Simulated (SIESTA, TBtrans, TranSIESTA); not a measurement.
# Green-function transport: 2 layers of W in Cu(100), on the host's in-plane sites (relaxed at zero bias, lead layers held), part 2 of 4

A study of how the conductance of 2 layers of W in Cu(100), on the host's in-plane sites (relaxed at zero bias, lead layers held) changes with the level of theory. The current runs along the third cell vector; the first and last atoms are layers of the leads.

SIESTA 5.4.2, TranSIESTA 5.4.2 and TBtrans 5.4.2; PBE, numerical atomic orbitals (DZP), PseudoDojo norm-conserving files converted to PSML; other levels are named step by step (the session's first sound run).

So far. Step 2 (Relaxing the channel): The path lists 6 of the run's 7 geometries; the energy of the last one is missing from the table. From the first geometry to the last the energy changes by -0.0271 eV. Step 3 (Bulk run of the lead): SIESTA lists orbital radii in bohr. The longest on the lead's atoms, 6.29 bohr, is 3.33 Å, so two such orbitals overlap up to 6.66 Å; the nearest atoms of layers two apart are 9.28 Å apart.

In doubt: a PseudoDojo file used here is known to give poor structures and forces, which bears on pressures, cells, forces and phonons.

## Step 4: Self-consistent junction, 0 V

This step: PBE, numerical atomic orbitals (DZP), PseudoDojo norm-conserving files converted to PSML; open system by non-equilibrium Green functions (TranSIESTA 5.4.2).

System of this step: 2 layers of W in Cu(100), on the host's in-plane sites as built, then relaxed. The cell holds 14 atoms: 12 Cu and 2 W. Its edges and angles: a = 2.574 Å, b = 2.574 Å, c = 26.694 Å, α = 90.0°, β = 90.0°, γ = 90.0°. Regions: left electrode layer, 4 atoms (4 Cu); scattering region, 6 atoms (4 Cu and 2 W); right electrode layer, 4 atoms (4 Cu). The structure's axis is c.

The scattering region is made self-consistent with the leads attached; the density comes from a contour in the complex plane, and the charge is free to flow in or out.

File DEV.fdf:

```
SystemLabel DEV
NumberOfAtoms 14
NumberOfSpecies 2
%block ChemicalSpeciesLabel
  1 29 Cu
  2 74 W
%endblock ChemicalSpeciesLabel
LatticeConstant 1.0 Ang
%block LatticeVectors
  2.573869 0.000000 0.000000
  0.000000 2.573869 0.000000
  0.000000 0.000000 26.694099
%endblock LatticeVectors
AtomicCoordinatesFormat Ang
%block AtomicCoordinatesAndAtomicSpecies
  0.000000 0.000000 0.910000 1
  1.286934 1.286934 2.730000 1
  0.000000 0.000000 4.550000 1
  1.286934 1.286934 6.370000 1
  -0.000000 -0.000000 8.224796 1
  1.286934 1.286934 10.081338 1
  -0.000000 -0.000000 12.145020 2
  1.286934 1.286934 14.549066 2
  -0.000000 -0.000000 16.612731 1
  1.286934 1.286934 18.469309 1
  0.000000 0.000000 20.324099 1
  1.286934 1.286934 22.144099 1
  0.000000 0.000000 23.964099 1
  1.286934 1.286934 25.784099 1
%endblock AtomicCoordinatesAndAtomicSpecies
XC.Functional GGA
XC.Authors PBE
PAO.BasisSize DZP
PAO.EnergyShift 0.01 Ry
PAO.SplitNorm 0.15
Mesh.Cutoff 300 Ry
ElectronicTemperature 300 K
Spin non-polarized
MaxSCFIterations 200
SCF.MustConverge true
SCF.DM.Tolerance 0.002
SCF.H.Tolerance 0.03 eV
TS.SCF.DM.Tolerance 0.0001
TS.SCF.H.Tolerance 2.205e-04 Ry
SCF.Mixer.Method Pulay
SCF.Mixer.Weight 0.05
SCF.Mixer.History 10
WriteMullikenPop 1
%block kgrid.MonkhorstPack
  10 0 0 0.0
  0 10 0 0.0
  0 0 2 0.0
%endblock kgrid.MonkhorstPack
%block TS.Elecs
  Left
  Right
%endblock TS.Elecs
%block TS.Elec.Left
  HS ELEC.TSHS
  DM-init bulk
  chemical-potential Left
  semi-inf-direction -A3
  electrode-position 1
  bulk true
  Eta 0.0001 eV
  Out-of-core true
  tbt.Out-of-core false
%endblock TS.Elec.Left
%block TS.Elec.Right
  HS ELEC.TSHS
  DM-init bulk
  chemical-potential Right
  semi-inf-direction +A3
  electrode-position end -1
  bulk true
  Eta 0.0001 eV
  Out-of-core true
  tbt.Out-of-core false
%endblock TS.Elec.Right
%block TS.ChemPots
  Left
  Right
%endblock TS.ChemPots
%block TS.ChemPot.Left
  mu V/2
  contour.eq
    begin
      C-Left
      T-Left
    end
%endblock TS.ChemPot.Left
%block TS.Contour.C-Left
  part circle
  from -130.0 eV + V/2 to -10 kT + V/2
  points 40
  method g-legendre
%endblock TS.Contour.C-Left
%block TS.Contour.T-Left
  part tail
  from prev to inf
  points 10
  method g-fermi
%endblock TS.Contour.T-Left
%block TS.ChemPot.Right
  mu -V/2
  contour.eq
    begin
      C-Right
      T-Right
    end
%endblock TS.ChemPot.Right
%block TS.Contour.C-Right
  part circle
  from -130.0 eV - V/2 to -10 kT - V/2
  points 40
  method g-legendre
%endblock TS.Contour.C-Right
%block TS.Contour.T-Right
  part tail
  from prev to inf
  points 10
  method g-fermi
%endblock TS.Contour.T-Right
TS.Elecs.Neglect.Principal true
TS.Contours.Eq.Pole 2.5 eV
%block TS.Contours.nEq
  neq
%endblock TS.Contours.nEq
%block TS.Contour.nEq.neq
  part line
  from -|V|/2 - 5 kT to |V|/2 + 5 kT
  delta 0.02 eV
  method mid-rule
%endblock TS.Contour.nEq.neq
Diag.ParallelOverK true
SaveElectrostaticPotential true
DM.UseSaveDM true
SolutionMethod transiesta
TS.Voltage 0 eV
TS.SCF.dQ.Converge false
TS.Contours.nEq.Eta 0.005 eV
```

The run is started by

```bash
OMP_NUM_THREADS=1 mpirun -n 4 siesta DEV.fdf > dzp.scf0.out
```

The program printed:

```text
[set-up: chosen lines alone; mixer, timer, moment and ruler lines and repeats of a warning are left out throughout]
                           *  WELCOME TO SIESTA  *
reinit: Reading from file DEV.fdf
reinit: System Label: DEV
Semicore shell(s) with  8 electrons included in the valence for Cu
Semicore shell(s) with  8 electrons included in the valence for W
# WARNING: This information might be incomplete!
siesta: System type = bulk
initatomlists: Number of atoms, orbitals, and projectors:     14   266   280
redata: Spin configuration                          = none
redata: Mesh Cutoff                                 =   300.0000 Ry
redata: Max. number of SCF Iter                     =      200
Total number of electrons:   256.000000
siesta: k-grid: Number of k-points = 116
Electrode: Left has very few k-points in the semi-infinite direction, at least 20 is recommended.
ts: Voltage                                         =    0.0000 Volts
ts: Electronic temperature                          =  300.000000 K
ts: Solution method                                 =    BTD
ts:           >> Electrodes <<
ts: >> Left
ts:   Semi-infinite direction for electrode         = negative wrt. E3
ts:   Chemical shift                                =    0.000000 eV
ts:   Electronic temperature                        =  300.000000 K
ts:   Bulk H, S in electrode region                 =    T
ts: >> Right
ts:   Semi-infinite direction for electrode         = positive wrt. E3
ts:   Chemical shift                                =    0.000000 eV
ts:   Electronic temperature                        =  300.000000 K
ts:   Bulk H, S in electrode region                 =    T
ts:            >> Residual contour <<
ts:    Number of poles                              =   16
ts:          >> Equilibrium contour <<
 Left principal cell is perfect!
 Right principal cell is perfect!
Attempting to read DM, EDM from TSDE file... Failed...
Attempting to read DM from file... Failed...
transiesta: Initialization run using siesta
InitMesh: MESH = 30 x 30 x 288 = 259200
InitMesh: Mesh cutoff (required, used) =   300.000   321.704 Ry
[...]
iscf     Eharris(eV)        E_KS(eV)     FreeEng(eV)     dDmax    Ef(eV) dHmax(eV)
   scf:    1   -57337.837494   -63147.746403   -63147.847564  3.515402  3.215990803.995234
   scf:    2    93625.586647   -19054.284723   -19054.296127 18.366127 22.281236**********
   scf:    3   -79734.027203   -62862.686668   -62862.698652 18.746380  5.149603907.145041
   scf:    4   -66666.278833   -65825.754597   -65825.778686  1.105471  2.534196181.885760
   scf:    5   -64816.575893   -65692.542232   -65692.569447  0.502770 -0.021039274.884152
   scf:    6   -65830.914642   -65995.876074   -65995.887284  0.749996 -0.801400 73.425121
   scf:    7   -63238.397435   -65014.213048   -65014.231700  0.532789  1.060447540.044548
   scf:    8   -65888.422701   -65497.452815   -65497.467298  0.230412  0.343606388.992022
   scf:    9   -66026.216443   -65797.859014   -65797.873289  0.266372 -0.343253247.425604
   scf:   10   -66099.945638   -66002.400483   -66002.412456  0.172143 -1.474429 74.646383
   scf:   11   -66011.507851   -66007.117548   -66007.128963  0.014885 -1.543926 67.426608
   scf:   12   -66030.591306   -66022.764366   -66022.776777  0.032531 -1.868551 25.538018
   scf:   13   -66023.528737   -66024.798655   -66024.812367  0.021734 -1.920388  6.225770
   scf:   14   -66024.668306   -66024.999038   -66025.011824  0.028537 -1.931697  3.323631
   scf:   15   -66025.030476   -66025.026494   -66025.039748  0.014204 -1.914754  3.481400
   scf:   16   -66024.982529   -66025.075838   -66025.089204  0.017757 -1.967300  2.460031
   scf:   17   -66025.108326   -66025.104629   -66025.118056  0.010338 -1.954421  0.301160
   scf:   18   -66025.106590   -66025.106803   -66025.120313  0.003006 -1.962283  0.445269
   scf:   19   -66025.107587   -66025.107751   -66025.121286  0.002509 -1.965720  0.168487
   scf:   20   -66025.109049   -66025.108731   -66025.122260  0.003651 -1.973048  0.112828
   scf:   21   -66025.107096   -66025.108317   -66025.121839  0.003871 -1.981973  0.477209
   scf:   22   -66025.105065   -66025.108310   -66025.121892  0.002325 -1.989920  0.489605
   scf:   23   -66025.109323   -66025.109254   -66025.122781  0.000777 -1.989053  0.020371
SCF Convergence by DM+H criterion
max |DM_out - DM_in|         :     0.0007773774
max |H_out - H_in|      (eV) :     0.0203713395
SCF cycle converged after 23 iterations
[...]
*  WELCOME TO TRANSIESTA  *
[...]
transiesta: Initializing bulk DM in electrodes.
[...]
transiesta: Charge distribution, target =    256.00000
Total charge                  [Q]  :    255.95275
Device                        [D]  :    103.67833
Left                          [E1] :    75.65103
Left                 / device [C1] :     0.31169
Right                         [E2] :    75.65103
Right                / device [C2] :     0.31170
Other                         [O]  :      0.34897
Excess charge                [dQ]  : -4.72526E-02
ts-q:         D        E1        C1        E2        C2         dQ
[... further lines left out ...]
ts-q:     0.036    75.651    -0.050    75.651    -0.050 -0.104E+03
ts-scf:    5    15487.006758    20165.428544    20165.428544 48.693557 -1.989053347.943710
ts-q:     0.035    75.651    -0.049    75.651    -0.049 -0.104E+03
ts-scf:    6    20165.095219    20165.814245    20165.814245  0.030380 -1.989053290.768829
ts-q:     0.034    75.651    -0.048    75.651    -0.048 -0.104E+03
ts-scf:    7    20165.101814    20167.029315    20167.029315  0.095478 -1.989053 56.635203
mix: Pulay -- inversion failed, > SVD [rank/size] 5 / 6
ts-q:     0.034    75.651    -0.048    75.651    -0.048 -0.104E+03
ts-scf:    8    20166.875150    20167.255167    20167.255167  0.018019 -1.989053 11.765441
ts-q:     0.034    75.651    -0.048    75.651    -0.048 -0.104E+03
ts-scf:    9    20167.250154    20167.257849    20167.257849  0.000255 -1.989053 11.306804
ts-q:     0.034    75.651    -0.048    75.651    -0.048 -0.104E+03
ts-scf:   10    20167.252733    20167.260910    20167.260910  0.000284 -1.989053 10.768272
ts-q:     0.034    75.651    -0.048    75.651    -0.048 -0.104E+03
ts-scf:   11    20167.256039    20167.263824    20167.263824  0.000270 -1.989053 10.255508
ts-q:     0.034    75.651    -0.048    75.651    -0.048 -0.104E+03
ts-scf:   12    20167.259100    20167.266720    20167.266720  0.000267 -1.989053  9.743016
ts-q:     0.034    75.651    -0.048    75.651    -0.048 -0.104E+03
ts-scf:   13    20167.234437    20167.311875    20167.311875  0.003634 -1.989053  1.378481
ts-q:     0.034    75.651    -0.048    75.651    -0.048 -0.104E+03
ts-scf:   14    20167.290276    20167.321717    20167.321717  0.000863 -1.989053  0.582871
ts-q:     0.034    75.651    -0.048    75.651    -0.048 -0.104E+03
ts-scf:   15    20167.283694    20167.321893    20167.321893  0.000614 -1.989053  0.001206
ts-q:     0.034    75.651    -0.048    75.651    -0.048 -0.104E+03
ts-scf:   16    20167.321937    20167.321896    20167.321896  0.000001 -1.989053  0.000816
SCF Convergence by DM+H criterion
max |DM_out - DM_in|         :     0.0000005175
max |H_out - H_in|      (eV) :     0.0008163071
     Q(TS) - Q(dev)          :  -104.4108553981
SCF cycle converged after 16 iterations
[...]
siesta: E_KS(eV) =            31819.8748
[...]
transiesta: Charge distribution, target =    256.00000
Total charge                  [Q]  :    151.58914
Device                        [D]  :      0.03392
Left                          [E1] :    75.65103
Left                 / device [C1] :    -0.04791
Right                         [E2] :    75.65103
Right                / device [C2] :    -0.04791
Other                         [O]  :      0.34897
Excess charge                [dQ]  : -1.04411E+02
[...]
siesta: Final energy (eV):
siesta:  Band Struct. = -146964.653289
siesta:       Kinetic =   18917.625953
siesta:       Hartree = -459521.928878
siesta:         Edftu =       0.000000
siesta:       Eso     =       0.000000
siesta:    Ext. field =       0.000000
siesta:         Exch. =   -5594.564587
siesta:         Corr. =    -286.769600
siesta:     Bulk bias =       0.000000
siesta:   Exch.-corr. =   -5881.334187
siesta:  Ion-electron =  506230.586773
siesta:       Ion-ion =  -27925.074890
siesta:       Ekinion =       0.000000
siesta: D3 dispersion =       0.000000
siesta:         Total =   31819.874772
ts:         E-dN  =       0.000000
ts:     Band Stru =     121.082381
ts:       Kinetic =       1.307251
ts:      Ion-elec =  513494.352600
ts:         Total =   20167.321896
siesta:         Fermi =      -1.989053
siesta: Atomic forces (eV/Ang):
siesta:      1    0.000083    0.000083  -31.256724
siesta:      2   -0.000337   -0.000337  -93.115513
siesta:      3    0.000860    0.000860   -3.831382
siesta:      4   -0.000516   -0.000516 -282.836426
siesta:      5   -0.000155   -0.000155************
siesta:      6    0.000160    0.000160-5601.758776
siesta:      7   -0.000061   -0.000061 -914.847532
siesta:      8    0.000052    0.000052  914.852219
siesta:      9   -0.000159   -0.000159 5601.774929
siesta:     10    0.000156    0.00015611291.284997
siesta:     11    0.000571    0.000571  282.838647
siesta:     12   -0.000847   -0.000847    3.830731
siesta:     13    0.000337    0.000337   93.114510
siesta:     14   -0.000089   -0.000089   31.256479
siesta: ----------------------------------------
siesta:    Tot    0.000055    0.000055   -0.000391
[...]
WARNING: BASIS_ENTHALPY and BASIS_HARRIS_ENTHALPY files are deprecated. They will be removed in future releases.
[...]
Mulliken Atomic Populations:
Atom #   charge [q] valence [e]  Species
     1    -0.000001   19.000001  Cu
     2    -0.000040   19.000040  Cu
     3    -0.025337   19.025337  Cu
     4     0.223814   18.776186  Cu
     5    19.006013   -0.006013  Cu
     6    19.000908   -0.000908  Cu
     7    14.000069   -0.000069  W
     8    14.000069   -0.000069  W
     9    19.000908   -0.000908  Cu
    10    19.006013   -0.006013  Cu
    11     0.223813   18.776187  Cu
    12    -0.025335   19.025335  Cu
    13    -0.000042   19.000042  Cu
    14     0.000001   18.999999  Cu
--------------------
 Total   104.410855
[...]
Job completed
Job completed
```

Wall time 2.3 min (4 MPI ranks of Arm Neoverse V2, shared host); peak memory 0.89 GiB.

The run finished; it serves as a test, and its numbers are not taken as the result.

The cycle met its tolerances with 104 electrons missing, so this case is not a sound solution and its transmission is not used. The charge balance is the check that shows it.

## Step 5: The junction at zero bias, case periodic cell

This step: PBE, numerical atomic orbitals (DZP), PseudoDojo norm-conserving files converted to PSML; periodic run of the junction (SIESTA 5.4.2).

Changed here: periodic cell. A periodic run needs no contour and no self-energies in its cycle; at zero bias it agrees with the open one where the leads screen well.

Edit DEV.fdf of step 4 so:

```diff
@@ -40,6 +40,4 @@
 SCF.MustConverge true
-SCF.DM.Tolerance 0.002
-SCF.H.Tolerance 0.03 eV
-TS.SCF.DM.Tolerance 0.0001
-TS.SCF.H.Tolerance 2.205e-04 Ry
+SCF.DM.Tolerance 0.0001
+SCF.H.Tolerance 0.001 eV
 SCF.Mixer.Method Pulay
@@ -137,5 +135,3 @@
 DM.UseSaveDM true
-SolutionMethod transiesta
-TS.Voltage 0 eV
-TS.SCF.dQ.Converge false
-TS.Contours.nEq.Eta 0.005 eV
+SolutionMethod diagon
+TS.HS.Save true
```

The run is started by

```bash
OMP_NUM_THREADS=1 mpirun -n 4 siesta DEV.fdf > periodic.scf0.out
```

The program printed:

```text
[...]
initatomlists: Number of atoms, orbitals, and projectors:     14   266   280
siesta: k-grid: Number of k-points = 116
Attempting to read DM from file... Failed...
InitMesh: MESH = 30 x 30 x 288 = 259200
[...]
iscf     Eharris(eV)        E_KS(eV)     FreeEng(eV)     dDmax    Ef(eV) dHmax(eV)
[...]
scf:   25   -66025.109428   -66025.109427   -66025.122878  0.000140 -1.403571  0.004869
   scf:   26   -66025.109427   -66025.109427   -66025.122879  0.000087 -1.403607  0.002029
   scf:   27   -66025.109427   -66025.109427   -66025.122879  0.000087 -1.403667  0.001107
   scf:   28   -66025.109427   -66025.109427   -66025.122879  0.000052 -1.403693  0.000532
[...]
SCF Convergence by DM+H criterion
max |DM_out - DM_in|         :     0.0000517500
max |H_out - H_in|      (eV) :     0.0005322093
SCF cycle converged after 28 iterations
siesta:         Total =  -66025.109427
siesta:         Fermi =      -1.403693
Job completed
```

The job ended after 73 s (4 MPI ranks; peak memory 0.89 GiB).

Counted from each run's Fermi level, the end layer's on-site energies lie 0.016 eV from those of the bulk electrode, a small step on average.

[end of part 2 of 4]

[Logs are printed without paths, hosts, clocks, repeated set-up lines and the standing remarks that a program may print on its own settings, such as how far it seeks lower states.]

[Hosts, paths, dates, database ids (printed as entryN), source tags and the programs' standing remarks are cut or masked in the printed files.]

[The hand estimate by Mott's formula is printed only where it lies within 25 % of the full integral.]
